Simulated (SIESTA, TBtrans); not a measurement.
# Transport through 21 atomic layers of AlP(001), P-terminated, between Pt(100) leads (relaxed at zero bias, lead layers held), part 2 of 4

Aim: how much does the transmission of 21 atomic layers of AlP(001), P-terminated, between Pt(100) leads (relaxed at zero bias, lead layers held) hang on the level of theory, and what does each level cost? The current runs along the third cell vector; the first and last atoms are layers of the leads.

SIESTA 5.4.2 and TBtrans 5.4.2; PBE, numerical atomic orbitals (DZP), PseudoDojo norm-conserving files converted to PSML; other levels are named step by step (the session's first sound run).

So far. Step 2 (Relaxing the channel): The path lists 5 of the run's 6 geometries; the energy of the last one is missing from the table. From the first geometry to the last the energy changes by -0.315 eV. Step 3 (Bulk run of the lead): SIESTA lists orbital radii in bohr. The longest on the lead's atoms, 6.39 bohr, is 3.38 Å, so two such orbitals overlap up to 6.77 Å; the nearest atoms of layers two apart are 10.12 Å apart.

### 4. The junction at zero bias, case PBE, DZP, periodic

This step: PBE, numerical atomic orbitals (DZP), PseudoDojo norm-conserving files converted to PSML; periodic run of the junction (SIESTA 5.4.2).

System of this step: 21 atomic layers of AlP(001), P-terminated, between Pt(100) leads as built, then relaxed. The cell holds 47 atoms: 26 Pt, 11 P and 10 Al. Cell: a = 3.970 Å, b = 3.970 Å, c = 53.972 Å, α = 90.0°, β = 90.0°, γ = 90.0°. Regions: left electrode layer, 8 atoms (8 Pt); scattering region, 31 atoms (10 Pt, 11 P and 10 Al); right electrode layer, 8 atoms (8 Pt). The structure's axis is c.

The junction runs as a periodic cell, and its Hamiltonian is saved for the transmission.

DEV.fdf reads:

```
SystemLabel DEV
NumberOfAtoms 47
NumberOfSpecies 3
%block ChemicalSpeciesLabel
  1 78 Pt
  2 15 P
  3 13 Al
%endblock ChemicalSpeciesLabel
LatticeConstant 1.0 Ang
%block LatticeVectors
  3.970000 0.000000 0.000000
  0.000000 3.970000 0.000000
  0.000000 0.000000 53.972452
%endblock LatticeVectors
AtomicCoordinatesFormat Ang
%block AtomicCoordinatesAndAtomicSpecies
  0.000000 0.000000 0.992500 1
  1.985000 1.985000 0.992500 1
  1.985000 0.000000 2.977500 1
  0.000000 1.985000 2.977500 1
  0.000000 0.000000 4.962500 1
  1.985000 1.985000 4.962500 1
  1.985000 0.000000 6.947500 1
  0.000000 1.985000 6.947500 1
  -0.000000 0.000000 8.976037 1
  1.985000 1.985000 8.916467 1
  1.985000 0.000000 10.957796 1
  -0.000000 1.985000 11.049663 1
  -0.000000 0.000000 12.400811 2
  1.985000 0.000000 13.784883 3
  1.985000 1.985000 15.128008 2
  0.000000 1.985000 16.498608 3
  0.000000 0.000000 17.863877 2
  1.985000 0.000000 19.222515 3
  1.985000 1.985000 20.576367 2
  0.000000 1.985000 21.931203 3
  0.000000 0.000000 23.285308 2
  1.985000 0.000000 24.639570 3
  1.985000 1.985000 25.993637 2
  0.000000 1.985000 27.347594 3
  -0.000000 0.000000 28.702035 2
  1.985000 0.000000 30.056076 3
  1.985000 1.985000 31.411084 2
  0.000000 1.985000 32.764877 3
  0.000000 0.000000 34.123666 2
  1.985000 0.000000 35.488941 3
  1.985000 1.985000 36.859572 2
  0.000000 1.985000 38.202867 3
  0.000000 0.000000 39.589439 2
  1.985000 -0.000000 40.943264 1
  0.000000 1.985000 41.030694 1
  -0.000000 0.000000 43.017685 1
  1.985000 1.985000 43.079955 1
  1.985000 0.000000 45.055506 1
  0.000000 1.985000 45.036574 1
  0.000000 0.000000 47.024952 1
  1.985000 1.985000 47.024952 1
  1.985000 0.000000 49.009952 1
  0.000000 1.985000 49.009952 1
  0.000000 0.000000 50.994952 1
  1.985000 1.985000 50.994952 1
  1.985000 0.000000 52.979952 1
  0.000000 1.985000 52.979952 1
%endblock AtomicCoordinatesAndAtomicSpecies
XC.Functional GGA
XC.Authors PBE
PAO.BasisSize DZP
PAO.EnergyShift 0.01 Ry
PAO.SplitNorm 0.15
Mesh.Cutoff 300 Ry
ElectronicTemperature 300 K
Spin non-polarized
MaxSCFIterations 200
SCF.MustConverge true
SCF.DM.Tolerance 0.0001
SCF.H.Tolerance 0.001 eV
SCF.Mixer.Method Pulay
SCF.Mixer.Weight 0.05
SCF.Mixer.History 10
WriteMullikenPop 1
%block kgrid.MonkhorstPack
  6 0 0 0.0
  0 6 0 0.0
  0 0 2 0.0
%endblock kgrid.MonkhorstPack
%block TS.Elecs
  Left
  Right
%endblock TS.Elecs
%block TS.Elec.Left
  HS ELEC.TSHS
  DM-init bulk
  chemical-potential Left
  semi-inf-direction -A3
  electrode-position 1
  bulk true
  Eta 0.0001 eV
  Out-of-core true
  tbt.Out-of-core false
%endblock TS.Elec.Left
%block TS.Elec.Right
  HS ELEC.TSHS
  DM-init bulk
  chemical-potential Right
  semi-inf-direction +A3
  electrode-position end -1
  bulk true
  Eta 0.0001 eV
  Out-of-core true
  tbt.Out-of-core false
%endblock TS.Elec.Right
%block TS.ChemPots
  Left
  Right
%endblock TS.ChemPots
%block TS.ChemPot.Left
  mu V/2
  contour.eq
    begin
      C-Left
      T-Left
    end
%endblock TS.ChemPot.Left
%block TS.Contour.C-Left
  part circle
  from -120.0 eV + V/2 to -10 kT + V/2
  points 40
  method g-legendre
%endblock TS.Contour.C-Left
%block TS.Contour.T-Left
  part tail
  from prev to inf
  points 10
  method g-fermi
%endblock TS.Contour.T-Left
%block TS.ChemPot.Right
  mu -V/2
  contour.eq
    begin
      C-Right
      T-Right
    end
%endblock TS.ChemPot.Right
%block TS.Contour.C-Right
  part circle
  from -120.0 eV - V/2 to -10 kT - V/2
  points 40
  method g-legendre
%endblock TS.Contour.C-Right
%block TS.Contour.T-Right
  part tail
  from prev to inf
  points 10
  method g-fermi
%endblock TS.Contour.T-Right
TS.Elecs.Neglect.Principal true
TS.Contours.Eq.Pole 2.5 eV
%block TS.Contours.nEq
  neq
%endblock TS.Contours.nEq
%block TS.Contour.nEq.neq
  part line
  from -|V|/2 - 5 kT to |V|/2 + 5 kT
  delta 0.02 eV
  method mid-rule
%endblock TS.Contour.nEq.neq
Diag.ParallelOverK true
SaveElectrostaticPotential true
DM.UseSaveDM true
SolutionMethod diagon
TS.HS.Save true
```

Launch:

```bash
$ OMP_NUM_THREADS=1 mpirun -n 4 siesta DEV.fdf > periodic.scf0.out
```

The log of the run:

```text
[set-up: chosen lines alone; mixer, timer, moment and ruler lines and repeats of a warning are left out throughout]
                           *  WELCOME TO SIESTA  *
reinit: Reading from file DEV.fdf
reinit: System Label: DEV
Semicore shell(s) with  8 electrons included in the valence for Pt
# WARNING: This information might be incomplete!
siesta: System type = bulk
initatomlists: Number of atoms, orbitals, and projectors:     47   767  1210
redata: Spin configuration                          = none
redata: Mesh Cutoff                                 =   300.0000 Ry
redata: Max. number of SCF Iter                     =      200
Total number of electrons:   553.000000
siesta: k-grid: Number of k-points = 46
Attempting to read DM from file... Failed...
InitMesh: MESH = 48 x 48 x 576 = 1327104
InitMesh: Mesh cutoff (required, used) =   300.000   314.777 Ry
[...]
iscf     Eharris(eV)        E_KS(eV)     FreeEng(eV)     dDmax    Ef(eV) dHmax(eV)
   scf:    1   -13353.388298   -67851.855912   -67851.950871  1.033536 -0.568141**********
   scf:    2  1586466.618690   396660.086662   396660.043478 63.409100-30.125558**********
   scf:    3  -104433.454316   -16217.923494   -16217.966418 63.665603 -4.805885**********
   scf:    4   -37597.632680   -32620.166619   -32620.195087 17.399320 -2.852739**********
   scf:    5   -56034.302289   -44655.194653   -44655.247468  0.413158 -2.863496**********
   scf:    6   -46750.057292   -45705.619392   -45705.669244  0.036546 -2.888312**********
   scf:    7    54912.758010   -68707.009748   -68707.086857  1.516689 -1.024037**********
   scf:    8  -103762.089371   -92393.849266   -92393.960514  0.930233 -1.436070442.804088
   scf:    9   -56101.725413   -77577.054602   -77577.158078  0.722278 -1.182926**********
   scf:   10   -76309.821708   -76950.842380   -76950.948924  0.076911 -1.196423**********
   scf:   11   -96557.459441   -88146.419127   -88146.507394  0.637354 -1.529493677.578056
   scf:   12   -17848.934610   -76735.322146   -76735.381820  0.638834 -3.462798**********
   scf:   13   -97000.680031   -94729.412126   -94729.510684  0.437811 -3.118137151.892843
   scf:   14   -94135.716533   -94490.392964   -94490.491877  0.079685 -3.342317213.495870
   scf:   15   -94226.343753   -94933.933952   -94934.045757  0.286260 -2.996333 88.516109
   scf:   16   -94763.440682   -94973.188198   -94973.335772  0.165334 -3.458359 87.852101
   scf:   17   -95085.133724   -95066.690359   -95066.833750  0.080935 -3.182736 20.842382
   scf:   18   -95064.257432   -95068.788358   -95068.937122  0.087070 -3.331059 17.362292
   scf:   19   -95065.270159   -95068.673291   -95068.816057  0.038913 -3.266777 20.847735
   scf:   20   -95050.349030   -95068.258697   -95068.397428  0.155662 -3.403461 14.115806
   scf:   21   -95068.300629   -95073.206015   -95073.351107  0.077061 -3.334493 13.800237
   scf:   22   -95076.041020   -95075.486493   -95075.632282  0.052910 -3.366159  9.518025
   scf:   23   -95071.655726   -95075.148171   -95075.292256  0.027933 -3.297197 13.901003
   scf:   24   -95075.923073   -95076.357504   -95076.503804  0.048198 -3.380651  9.719681
   scf:   25   -95076.850381   -95076.697079   -95076.843229  0.022747 -3.333169  9.285669
   scf:   26   -95076.218061   -95076.480253   -95076.626618  0.011499 -3.373872 10.105485
   scf:   27   -95076.599087   -95077.183964   -95077.330716  0.020415 -3.155869  5.467686
   scf:   28   -95077.364709   -95077.493961   -95077.640772  0.025010 -3.174891  4.461813
   scf:   29   -95077.479921   -95077.649818   -95077.797930  0.017643 -3.057710  1.011251
   scf:   30   -95077.705884   -95077.693378   -95077.841117  0.006422 -3.060264  0.645249
   scf:   31   -95077.693797   -95077.704018   -95077.851728  0.006643 -3.060402  0.537468
   scf:   32   -95077.754368   -95077.733105   -95077.880692  0.005002 -3.047785  0.274788
   scf:   33   -95077.746386   -95077.740636   -95077.888148  0.002402 -3.039528  0.254845
   scf:   34   -95077.744194   -95077.742919   -95077.890367  0.001310 -3.041488  0.297802
   scf:   35   -95077.750300   -95077.747716   -95077.895041  0.002737 -3.035895  0.070796
   scf:   36   -95077.748135   -95077.748039   -95077.895324  0.001081 -3.033400  0.046859
   scf:   37   -95077.748432   -95077.748256   -95077.895500  0.000419 -3.032228  0.025339
   scf:   38   -95077.748574   -95077.748423   -95077.895643  0.000255 -3.032055  0.030748
   scf:   39   -95077.748705   -95077.748583   -95077.895781  0.000284 -3.032254  0.027549
   scf:   40   -95077.748716   -95077.748662   -95077.895853  0.000303 -3.032316  0.034569
   scf:   41   -95077.748765   -95077.748721   -95077.895899  0.000191 -3.032280  0.020595
   scf:   42   -95077.748771   -95077.748750   -95077.895922  0.000183 -3.032318  0.008416
   scf:   43   -95077.748747   -95077.748752   -95077.895920  0.000076 -3.032112  0.014575
   scf:   44   -95077.748787   -95077.748772   -95077.895935  0.000119 -3.032136  0.007613
   scf:   45   -95077.748855   -95077.748815   -95077.895950  0.000234 -3.031547  0.010981
   scf:   46   -95077.748881   -95077.748851   -95077.895963  0.000226 -3.030980  0.009037
   scf:   47   -95077.748883   -95077.748869   -95077.895965  0.000113 -3.030559  0.006895
   scf:   48   -95077.748877   -95077.748873   -95077.895966  0.000037 -3.030538  0.007723
   scf:   49   -95077.748884   -95077.748879   -95077.895967  0.000051 -3.030433  0.006816
   scf:   50   -95077.748888   -95077.748883   -95077.895967  0.000040 -3.030195  0.001891
   scf:   51   -95077.748889   -95077.748886   -95077.895968  0.000031 -3.030004  0.002184
   scf:   52   -95077.748883   -95077.748885   -95077.895968  0.000015 -3.029991  0.000946
SCF Convergence by DM+H criterion
max |DM_out - DM_in|         :     0.0000152763
max |H_out - H_in|      (eV) :     0.0009459529
SCF cycle converged after 52 iterations
[...]
siesta: E_KS(eV) =           -95077.7489
[...]
Max    0.282021    constrained
[...]
siesta: Final energy (eV):
siesta:  Band Struct. =  -16402.412486
siesta:       Kinetic =   27315.963766
siesta:       Hartree = 1091788.008518
siesta:         Edftu =       0.000000
siesta:       Eso     =       0.000000
siesta:    Ext. field =       0.000000
siesta:         Exch. =  -16587.128711
siesta:         Corr. =   -1124.087092
siesta:     Bulk bias =       0.000000
siesta:   Exch.-corr. =  -17711.215803
siesta:  Ion-electron =-2214288.235339
siesta:       Ion-ion = 1017817.729973
siesta:       Ekinion =       0.000000
siesta: D3 dispersion =       0.000000
siesta:         Total =  -95077.748885
siesta:         Fermi =      -3.029991
[...]
WARNING: BASIS_ENTHALPY and BASIS_HARRIS_ENTHALPY files are deprecated. They will be removed in future releases.
[...]
Job completed
Job completed
```

The job ended after 22 min (4 MPI ranks of Arm Neoverse V1, shared host; peak memory 1.9 GiB).

Numbers from this step:

```
free energy  : -95077.8960 eV
Fermi energy : -3.030 eV
orbitals     : 767
lead step    : 0.01236 eV
```

This run is periodic; the leads' self-energies come in only at the next step. Counted from each run's Fermi level, the end layer's on-site energies lie 0.012 eV from those of the bulk electrode, a small step on average.

(Continued in part 3 of 4.)

[Logs are printed without paths, hosts, clocks, repeated set-up lines and the standing remarks that a program may print on its own settings, such as how far it seeks lower states.]

[Hosts, paths, dates, database ids (printed as entryN), source tags and the programs' standing remarks are cut or masked in the printed files.]

[The hand estimate by Mott's formula is printed only where it lies within 25 % of the full integral.]
